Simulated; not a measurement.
**Au chain started as a dimerised line: period, moment and channels by functional**

How many channels does the Au chain started as a dimerised line carry, and how sure is the answer?

Method: DFT PBE, plane waves, PAW; relaxation of a chain's period, in the first sound run; inputs show where later runs differ.

## (1) Starting point

The cell holds 2 atoms: 2 Au. Cell: a = 7.500 Å, b = 7.500 Å, c = 5.168 Å, α = 90.0°, β = 90.0°, γ = 90.0°. Vacuum lies along a and b. The structure's axis is c.

## (2) The relaxed wire, level PBE, cutoff 420 eV

Band widths follow the bond lengths, so the chain is relaxed first. The atoms and the third cell vector are free; the box across stays fixed as vacuum. Moments are seeded so that a magnetic state can form if it lies lower. A Fermi-Dirac smearing is set since the result may be a metal. The pressure printed is a third of the stress's trace over the whole box, vacuum included; only the stress along the axis is relaxed.

input.yaml

```yaml
crystal:
  lattice:
    - [7.5, 0.0, 0.0]
    - [0.0, 7.5, 0.0]
    - [0.0, 0.0, 5.168]
  atoms:
    - { symbol: Au, position: [0.5, 0.5, 0.0], spin: 0.5 }
    - { symbol: Au, position: [0.5, 0.5, 0.45], spin: 0.5 }
magnetization:
  spin_polarized: true
kpoints:
  mp_grid: { grid: [1, 1, 16] }
scf:
  occupations: { method: fermi_dirac, width: 0.05 }
hamiltonian:
  xc: pbe
relax:
  cell: { fix: [a, b, alpha, beta, gamma] }
  max_steps: 60
```

Command:

```console
$ dft run input.yaml --threads 4 --pin off --max-ram 8192MiB --backend cpu --events-out ev --progress --plain --runs-dir out
```

Numbers of over 12 decimals in the logs are rounded to 6 here.

What it wrote:

```text
Engine: dft, aarch64-unknown-linux-gnu
Pseudopotentials: kind: paw
Pseudopotential: Au, paw, valence charge 19, recommended cutoff 420 eV (normal), Au.paw
Functional definition: PBE
  parameter kappa = 0.804
  parameter beta = 0.066725
  exchange = pbe_x(kappa = kappa, mu = beta*pi^2/3)
  correlation = pbe_c(beta = beta)
Crystal: 2 atoms, lattice volume = 290.700 Å³
Basis set: ecut = 420 eV, 5729 PW (Γ), exchange–correlation on 108×108×72 points (8 copies of the dense FFT grid, shifted against one another)
Bands: 24, of which v1, the nominal top of the filled ones, is band 19 counted from 1 (18 counted from 0)
Symmetry: 16 space group operations
Space group: P4/mmm (ITA 123), of the structure as read, at distance tolerance 6.6e-5 Å
Magnetic group: BNS 123.339 (UNI 999), of the structure as read, at distance tolerance 6.6e-5 Å
k-points: 9 of 16
Non-local potential: Au, projectors of the file, l = 0: 3, l = 1: 2, l = 2: 2, l = 3: 1
PAW form: soft (Blöchl's): semilocal exchange-correlation on the pseudo side does not see the compensation charge
PAW one-centre angular grid: Au, 590 points (default); XC on 64 Gauss nodes
Initial density: superposition of atomic densities (neutral atoms: chi_scale 0, normalization atom)
Starting moments: Σ|m| = 1 μB on 2 of 2 sites
Initial wavefunctions: pseudopotential atomic-orbital guess
Functional: x = pbe(κ = 0.804, μ = 0.219515), c = pbe(β = 0.066725)
SCF iter   1: F=—  HF=-26295.468103 eV  |F-HF|=—  |Δ(HF+E_count)|=         —  Δρ=1.44e-2 (↑1.44e-2 ↓8.56e-3)  dr2=1.22e0  dr2_m=1.23e-1  M=0.432 μB ∫|m|=0.456 μB  β_m=0.30  ethr=3.10e-3  ⟨swp⟩=6.1  Hψ=1958  notcnv=0
preconditioner: auto → LDOS  [metal: Δε(μ)=0.084 eV  Ē_g=6.309 eV  σ=0.050 eV  W_gap=0.40  n_scr=38 (ndim 8)  ℏωp=10.2 eV  f_vac=0.722  D(μ)=2.85/eV (n_scr^D=10)]
spin=Collinear: LDOS preconditioning applied to the charge; magnetization (m = ρ↑ − ρ↓) channel mixes plain (no charge-response kernel on spin).
SCF iter   2: F=—  HF=-26295.246803 eV  |F-HF|=—  |Δ(HF+E_count)|=   2.21e-1  Δρ=8.89e-3 (↑8.89e-3 ↓5.46e-3)  dr2=3.16e-1  dr2_m=7.49e-2  M=0.356 μB ∫|m|=0.378 μB  β_m=0.30  ethr=3.10e-3  ⟨swp⟩=2.0  Hψ=640  notcnv=0  defer=10
preconditioner: auto → Resta (q_TF=auto, 1.944 Å⁻¹)  ε∞=3.4  [insulator: Δε(μ)=0.114 eV  Ē_g=6.531 eV  σ=0.050 eV  W_gap=0.51  n_scr=38 (ndim 8)  ℏωp=10.2 eV  f_vac=0.724  D(μ)=2.94/eV (n_scr^D=10)  ε∞_Penn≈3.4  vacuum switching on, ρ_ref=3.1e-3 e/Å³]
spin=Collinear: Resta preconditioning applied to the charge; magnetization (m = ρ↑ − ρ↓) channel mixes plain (no charge-response kernel on spin).
SCF iter   3: F=—  HF=-26295.196433 eV  |F-HF|=—  |Δ(HF+E_count)|=   5.04e-2  Δρ=6.07e-3 (↑4.24e-3 ↓6.07e-3)  dr2=1.78e-2  dr2_m=6.60e-2  M=0.234 μB ∫|m|=0.242 μB  β_m=0.30  ethr=8.32e-4  ⟨swp⟩=2.2  Hψ=696  notcnv=0  defer=10
SCF iter   4: F=—  HF=-26295.208347 eV  |F-HF|=—  |Δ(HF+E_count)|=   1.19e-2  Δρ=3.93e-3 (↑3.93e-3 ↓3.06e-3)  dr2=1.12e-2  dr2_m=3.05e-2  M=0.250 μB ∫|m|=0.257 μB  β_m=0.30  ethr=4.68e-5  ⟨swp⟩=2.1  Hψ=934  notcnv=0  defer=10
SCF iter   5: F=—  HF=-26295.211409 eV  |F-HF|=—  |Δ(HF+E_count)|=   3.06e-3  Δρ=3.05e-3 (↑2.67e-3 ↓3.05e-3)  dr2=9.58e-4  dr2_m=2.16e-2  M=0.197 μB ∫|m|=0.204 μB  β_m=0.30  ethr=2.94e-5  ⟨swp⟩=2.2  Hψ=677  notcnv=0  defer=10
SCF iter   6: F=—  HF=-26295.214249 eV  |F-HF|=—  |Δ(HF+E_count)|=   2.84e-3  Δρ=2.12e-3 (↑2.10e-3 ↓2.12e-3)  dr2=2.16e-4  dr2_m=1.18e-2  M=0.186 μB ∫|m|=0.192 μB  β_m=0.30  ethr=2.52e-6  ⟨swp⟩=2.1  Hψ=695  notcnv=0  defer=10
SCF iter   7: F=—  HF=-26295.215771 eV  |F-HF|=—  |Δ(HF+E_count)|=   1.52e-3  Δρ=1.65e-3 (↑1.65e-3 ↓1.65e-3)  dr2=1.32e-5  dr2_m=7.22e-3  M=0.168 μB ∫|m|=0.174 μB  β_m=0.30  ethr=5.69e-7  ⟨swp⟩=2.0  Hψ=622  notcnv=0  defer=10
Mixer restart at iter 7: flushing history
spin-set hold released at iteration 7 (site moments contracting): the magnetisation degrees of freedom join the quasi-Newton model from the next iteration; the mixer history was flushed
SCF iter   8: F=—  HF=-26295.216546 eV  |F-HF|=—  |Δ(HF+E_count)|=   7.74e-4  Δρ=1.35e-3 (↑1.28e-3 ↓1.35e-3)  dr2=3.73e-5  dr2_m=4.59e-3  M=0.152 μB ∫|m|=0.158 μB  β_m=0.58  ethr=3.47e-8  ⟨swp⟩=2.1  Hψ=651  notcnv=0  defer=10
SCF iter   9: F=—  HF=-26295.218611 eV  |F-HF|=—  |Δ(HF+E_count)|=   2.07e-3  Δρ=4.84e-4 (↑4.84e-4 ↓2.31e-4)  dr2=3.82e-4  dr2_m=3.12e-4  M=0.086 μB ∫|m|=0.090 μB  β_m=0.57  ethr=3.47e-8  ⟨swp⟩=3.2  Hψ=947  notcnv=0  defer=10
SCF iter  10: F=—  HF=-26295.218744 eV  |F-HF|=—  |Δ(HF+E_count)|=   1.33e-4  Δρ=2.54e-4 (↑2.33e-4 ↓2.54e-4)  dr2=2.12e-6  dr2_m=1.58e-4  M=0.064 μB ∫|m|=0.067 μB  β_m=0.78  ethr=3.47e-8  ⟨swp⟩=2.7  Hψ=884  notcnv=0  defer=10
SCF iter  11: F=—  HF=-26295.218965 eV  |F-HF|=—  |Δ(HF+E_count)|=   2.20e-4  Δρ=1.15e-4 (↑1.15e-4 ↓1.00e-4)  dr2=1.44e-6  dr2_m=3.07e-5  M=0.031 μB ∫|m|=0.033 μB  β_m=0.89  ethr=5.58e-9  ⟨swp⟩=3.2  Hψ=994  notcnv=0  defer=10
SCF iter  12: F=—  HF=-26295.218948 eV  |F-HF|=—  |Δ(HF+E_count)|=   1.72e-5  Δρ=1.85e-5 (↑1.85e-5 ↓7.39e-6)  dr2=1.15e-6  dr2_m=2.34e-7  M=0.003 μB ∫|m|=0.003 μB  β_m=0.95  ethr=3.78e-9  ⟨swp⟩=3.2  Hψ=987  notcnv=0  defer=10
SCF iter  13: F=—  HF=-26295.218948 eV  |F-HF|=—  |Δ(HF+E_count)|=   4.35e-7  Δρ=3.64e-6 (↑3.64e-6 ↓2.12e-6)  dr2=3.80e-8  dr2_m=1.57e-8  M=-0.000 μB ∫|m|=0.000 μB  β_m=0.87  ethr=2.63e-10  ⟨swp⟩=3.2  Hψ=1718  notcnv=0
SCF iter  14: F=—  HF=-26295.218948 eV  |F-HF|=—  |Δ(HF+E_count)|=   1.44e-8  Δρ=1.80e-6 (↑1.80e-6 ↓4.82e-7)  dr2=9.62e-9  dr2_m=2.94e-9  M=-0.000 μB ∫|m|=0.000 μB  β_m=0.89  ethr=1.00e-10  ⟨swp⟩=4.0  Hψ=1326  notcnv=0
SCF iter  15: F=—  HF=-26295.218948 eV  |F-HF|=—  |Δ(HF+E_count)|=   3.30e-9  Δρ=5.41e-7 (↑5.41e-7 ↓5.38e-7)  dr2=7.22e-10  dr2_m=6.07e-10  M=0.000 μB ∫|m|=0.000 μB  β_m=0.95  ethr=2.53e-11  ⟨swp⟩=3.3  Hψ=1141  notcnv=0
SCF iter  16: F=—  HF=-26295.218948 eV  |F-HF|=—  |Δ(HF+E_count)|=   2.86e-9  Δρ=2.11e-7 (↑2.11e-7 ↓1.23e-7)  dr2=9.45e-11  dr2_m=5.58e-11  M=0.000 μB ∫|m|=0.000 μB  β_m=0.97  ethr=1.90e-12  ⟨swp⟩=3.0  Hψ=1046  notcnv=0
SCF iter  17: F=-26295.218948 eV  HF=-26295.218948 eV  |F-HF|=3.64e-12  |Δ(HF+E_count)|=  1.49e-10  Δρ=3.57e-8 (↑3.57e-8 ↓2.62e-8)  dr2=4.34e-12  dr2_m=1.34e-12  M=0.000 μB ∫|m|=0.000 μB  ethr=1.00e-12  ⟨swp⟩=2.4  Hψ=851  notcnv=0
[...]
iter 9 did not close the SCF: its close was put off for a magnetic moment that had not settled (scf_convergence_deferred on its scf_iter line)
SCF iter   9: F=-26295.698000 eV  HF=-26295.698000 eV  |F-HF|=1.55e-9  |Δ(HF+E_count)|=   2.90e-8  Δρ=5.50e-7 (↑5.50e-7 ↓5.18e-7)  dr2=2.93e-10  dr2_m=6.94e-10  M=-0.000 μB ∫|m|=0.000 μB  β_m=0.99  ethr=2.61e-11  ⟨swp⟩=1.3  Hψ=1302  notcnv=0
SCF iter  10: F=-26295.698000 eV  HF=-26295.698000 eV  |F-HF|=5.09e-11  |Δ(HF+E_count)|=   2.70e-9  Δρ=1.10e-7 (↑1.10e-7 ↓6.77e-8)  dr2=2.40e-11  dr2_m=1.87e-11  M=-0.000 μB ∫|m|=0.000 μB  ethr=1.00e-12  ⟨swp⟩=1.0  Hψ=1360  notcnv=0
the starting moments were not kept: the SCF closed with an absolute magnetisation of 1.3e-5 μB, where they sum to 1 μB in size (2 sites). That is at most 0.1 of that sum. Measured as dr2_m measures the in/out step, that magnetisation stands 1.3e-11 eV from none, at or under the dr2_threshold of 2.0e-7 eV: it is no larger than a step whose dr2_m would equal this threshold.
SCF 3 converged in 10 iterations: F = -26295.698000 eV  dr2 = 2.40e-11
relax step   3: F+E_penalty+E_count = -26295.69800034 eV  Δ(F+E_penalty+E_count) = -2.271e-1 eV  max|allowed force component| = 3.717e-1 eV/Å  Δτ_max = 0.0874 Å  P = -0.293 GPa  Ω = 295.087 Å³  energy of the carried Pulay correction = -1.975e-4 eV  fix = [a, b, alpha, beta, gamma]  reactions: a -0.087, b -0.087 GPa  (10 SCF iters, dr2 threshold 2.00e-7 eV, accepted)
[...]
relax step   4: F+E_penalty+E_count = -26295.71215224 eV  Δ(F+E_penalty+E_count) = -1.415e-2 eV  max|allowed force component| = 1.737e-1 eV/Å  Δτ_max = 0.0107 Å  P = -0.187 GPa  Ω = 292.752 Å³  energy of the carried Pulay correction = -9.273e-5 eV  fix = [a, b, alpha, beta, gamma]  reactions: a -0.087, b -0.087 GPa  (9 SCF iters, dr2 threshold 2.00e-7 eV, accepted)
[...]
relax step   5: F+E_penalty+E_count = -26295.71642323 eV  Δ(F+E_penalty+E_count) = -4.271e-3 eV  max|allowed force component| = 1.058e-4 eV/Å  Δτ_max = 0.0075 Å  P = -0.064 GPa  Ω = 290.556 Å³  energy of the carried Pulay correction = +6.538e-6 eV  fix = [a, b, alpha, beta, gamma]  reactions: a -0.088, b -0.088 GPa  (9 SCF iters, dr2 threshold 2.00e-7 eV, accepted)
Initial wavefunctions: pseudopotential atomic-orbital guess (no wavefunctions were taken with the density)
iter 1 solved again at ethr=5.13e-7 eV; its pass at ethr=3.10e-3 eV (dr2=1.95e-4 eV) is discarded
SCF iter   1: F=—  HF=-26295.716605 eV  |F-HF|=—  |Δ(HF+E_count)|=         —  Δρ=4.72e-7 (↑4.29e-7 ↓4.72e-7)  dr2=1.79e-9  dr2_m=1.92e-11  M=0.000 μB ∫|m|=0.000 μB  β_m=0.30  ethr=5.13e-7  ⟨swp⟩=3.2  Hψ=3112  notcnv=0
eigensolver tolerance schedule: the retry pair's looser diagonalisation over-reported the residual by 108895.50 of it (diagonalisation noise at an unbounded share of the residual, at the tolerance the schedule requests for it); recorded, not acted on — ethr = c·dr2/N_el stays at c = 1.0e-1
preconditioner: auto → LDOS  [metal: Δε(μ)=0.107 eV  Ē_g=6.706 eV  σ=0.050 eV  W_gap=0.48  n_scr=38 (ndim 8)  ℏωp=10.2 eV  f_vac=0.725  D(μ)=3.62/eV (n_scr^D=18)]
spin=Collinear: LDOS preconditioning applied to the charge; magnetization (m = ρ↑ − ρ↓) channel mixes plain (no charge-response kernel on spin).
SCF iter   2: F=—  HF=-26295.716416 eV  |F-HF|=—  |Δ(HF+E_count)|=   1.89e-4  Δρ=3.60e-7 (↑3.60e-7 ↓3.15e-7)  dr2=6.27e-10  dr2_m=1.28e-11  M=0.000 μB ∫|m|=0.000 μB  β_m=0.27  ethr=4.71e-12  ⟨swp⟩=3.9  Hψ=1072  notcnv=0
SCF iter   3: F=—  HF=-26295.716416 eV  |F-HF|=—  |Δ(HF+E_count)|=  7.28e-12  Δρ=2.70e-7 (↑2.70e-7 ↓2.32e-7)  dr2=2.74e-10  dr2_m=1.05e-11  M=0.000 μB ∫|m|=0.000 μB  β_m=0.63  ethr=1.65e-12  ⟨swp⟩=1.0  Hψ=432  notcnv=0
SCF iter   4: F=—  HF=-26295.716416 eV  |F-HF|=—  |Δ(HF+E_count)|=  1.38e-10  Δρ=1.40e-7 (↑1.04e-7 ↓1.40e-7)  dr2=1.56e-10  dr2_m=2.09e-12  M=0.000 μB ∫|m|=0.000 μB  β_m=0.63  ethr=1.00e-12  ⟨swp⟩=2.1  Hψ=633  notcnv=0
SCF iter   5: F=—  HF=-26295.716416 eV  |F-HF|=—  |Δ(HF+E_count)|=  1.82e-11  Δρ=9.83e-8 (↑7.10e-8 ↓9.83e-8)  dr2=7.37e-11  dr2_m=1.28e-12  M=0.000 μB ∫|m|=0.000 μB  β_m=0.77  ethr=1.00e-12  ⟨swp⟩=1.0  Hψ=432  notcnv=0
SCF iter   6: F=-26295.716416 eV  HF=-26295.716416 eV  |F-HF|=2.55e-11  |Δ(HF+E_count)|=  3.64e-12  Δρ=4.65e-8 (↑2.48e-8 ↓4.65e-8)  dr2=1.27e-11  dr2_m=7.05e-13  M=0.000 μB ∫|m|=0.000 μB  ethr=1.00e-12  ⟨swp⟩=4.4  Hψ=1854  notcnv=0
the starting moments were not kept: the SCF closed with an absolute magnetisation of 4.2e-6 μB, where they sum to 1 μB in size (2 sites). That is at most 0.1 of that sum. Measured as dr2_m measures the in/out step, that magnetisation stands 5.3e-12 eV from none, at or under the dr2_threshold of 2.0e-11 eV: it is no larger than a step whose dr2_m would equal this threshold.
SCF 6 converged in 6 iterations: F = -26295.716416 eV  dr2 = 1.27e-11
relax step   6: F+E_penalty+E_count = -26295.71641625 eV  Δ(F+E_penalty+E_count) = +6.978e-6 eV  max|allowed force component| = 1.138e-4 eV/Å  Δτ_max = 0.0000 Å  P = -0.064 GPa  Ω = 290.556 Å³  fix = [a, b, alpha, beta, gamma]  reactions: a -0.089, b -0.089 GPa  stress off target by 1.29e-2 GPa on what of the cell is left free  SCF on the basis re-selected at this cell (its energy is not comparable with the rows above)  (6 SCF iters)
basis re-selected at this cell: Δ(F+E_penalty+E_count) = +6.978e-6 eV, ΔP = +0.000 GPa vs the last step (what re-selecting the basis moved, of the pressure what is left beyond the Pulay correction that the steps carried, after the strain that the cell walked since its last selection, with what the two solves' SCF thresholds leave and, on support functions, any second-order correction that the steps lacked; it is no m [...]
SCF converged after 6 iterations
Magnetization: 0.0000 μB (19.0000 up, 19.0000 down)
Absolute magnetization: 0.0000 μB (∫|ρ↑−ρ↓|, with the PAW one-centre terms)
Spin contamination: 0.0000 ħ² per cell (⟨S²⟩ above its minimum at these occupations)
Per-site moments (μB) at R_I (Å): [(1.8512642651592897e-6, 1.065368), (1.851264265178393e-6, 1.065368)]
Free energy (F): -26295.716416 eV
Harris-Foulkes:  -26295.716416 eV  (|F-HF|=2.55e-11)
Internal energy: -26295.686192 eV  (E = F + TS)
E sigma→0 (E₀):  -26295.701304 eV
Entropy (-TS):   -0.030224 eV (-15.112 meV/atom)
Fermi energy:    -3.450664 eV
--- Per-component energies (eV) ---
  E_band       = -1228.594294
  E_kinetic    = 1211.779932
  E_local      = -11359.848766  (includes V_loc(G=0)·N_el)
  E_nonlocal   = 150.348259
  E_hartree    = 5020.925883
  E_xc         = -452.046332
  E_vxc        = -544.436789  (∫ρ·V_xc dr)
  E_paw        = -19416.068265  (= ΣΔE_a)
  E_vpaw       = -728.291206  (= ΣTr[D̂ρ^β])
  E_aug_tail   = 0.002888  (compensation charges beyond the density's cutoff)
  E_ewald      = -1450.779791
  E_smearing   = -0.030224  (= −TS)
  E_closure    = 0.000000  (closes the sum)
  Σ components = -26295.716416   (vs F -26295.716416, Δ=0.00e0)
--- Forces (eV/Å), atoms counted from 1 ---
  atom   1  Au     0.00000000     0.00000000    -0.00011376
  atom   2  Au     0.00000000     0.00000000     0.00011376
  max |Σ_I F_I| component: 1.36e-20 eV/Å
--- Stress (GPa, compression-positive) ---
       -0.088897       0.000000       0.000000
        0.000000      -0.088897       0.000000
        0.000000       0.000000      -0.012911
  P = ⅓ Tr σ = -0.0636 GPa (-0.636 kbar)
--- Relaxed structure (5 steps of the walk, 5 accepted, 1 SCFs on fresh bases) ---
  F+E_penalty+E_count = -26295.71641625 eV   max|allowed force component| = 1.138e-4 eV/Å   (the final SCF, on the basis selected at the relaxed cell)
  cell:  # Å, volume = 290.5559 Å³
    - [7.5, 0.0, 0.0]
    - [0.0, 7.5, 0.0]
    - [0.0, 0.0, 5.165437]
  atoms:
    - { symbol: Au, position: [0.5, 0.5, -0.024999] }
    - { symbol: Au, position: [0.5, 0.5, 0.474999] }
```

Run time: 15 s. Hardware: 4 threads of Arm Neoverse V2, shared host; peak memory 0.57 GiB.

Relaxation path:

| step | energy less that of the first step (eV) | largest force component (eV/Å) | pressure (GPa) | volume (Å³) |
| --- | --- | --- | --- | --- |
| 1 | 0.0000 | 4.3939 | 1.09 | 290.70 |
| 2 | -0.2520 | 2.9657 | 1.01 | 281.26 |
| 3 | -0.4791 | 0.3718 | -0.29 | 295.09 |
| 4 | -0.4932 | 0.1737 | -0.19 | 292.75 |
| 5 | -0.4975 | 0.0001 | -0.06 | 290.56 |
| 6* | -0.4975 | 0.0001 | -0.06 | 290.56 |

Relaxation steps marked * repeat the geometry before them on a plane-wave basis chosen anew for their cell, so energy and pressure can jump there.

Forces are held to the 16 operations that the run works with; a distortion that breaks them can't arise in this run.

| cell as run | before | after | change |
| --- | --- | --- | --- |
| c (Å) | 5.168 | 5.165 | -0.0 % |

The atoms that moved most (Å, along periodic axes as changes of fractional coordinates times the final cell, across vacuum about the mean position):

| atom | dx | dy | dz | length |
| --- | --- | --- | --- | --- |
| Au1 | 0.000 | 0.000 | -0.129 | 0.129 |
| Au2 | 0.000 | 0.000 | 0.129 | 0.129 |

The relaxed structure:

```
Au
1.0
     7.50000    0.00000    0.00000
     0.00000    7.50000    0.00000
     0.00000    0.00000    5.16544
Au
2
Direct
  0.50000 0.50000 0.97500
  0.50000 0.50000 0.47500
```

This step gave:

| Property | Result |
| --- | --- |
| energy at zero smearing | -26295.7013 eV |
| cell length along the wire | 5.165 Å |

The cell's length comes to 5.165 Å with no moment. The two atoms stand evenly on a line, so the true period is half of it.

[end of part 1 of 4]

[Logs are printed without paths, hosts, clocks, repeated set-up lines and the standing remarks that a program may print on its own settings, such as how far it seeks lower states.]

[Hosts, paths, dates, database ids (printed as entryN), source tags and the programs' standing remarks are cut or masked in the printed files.]
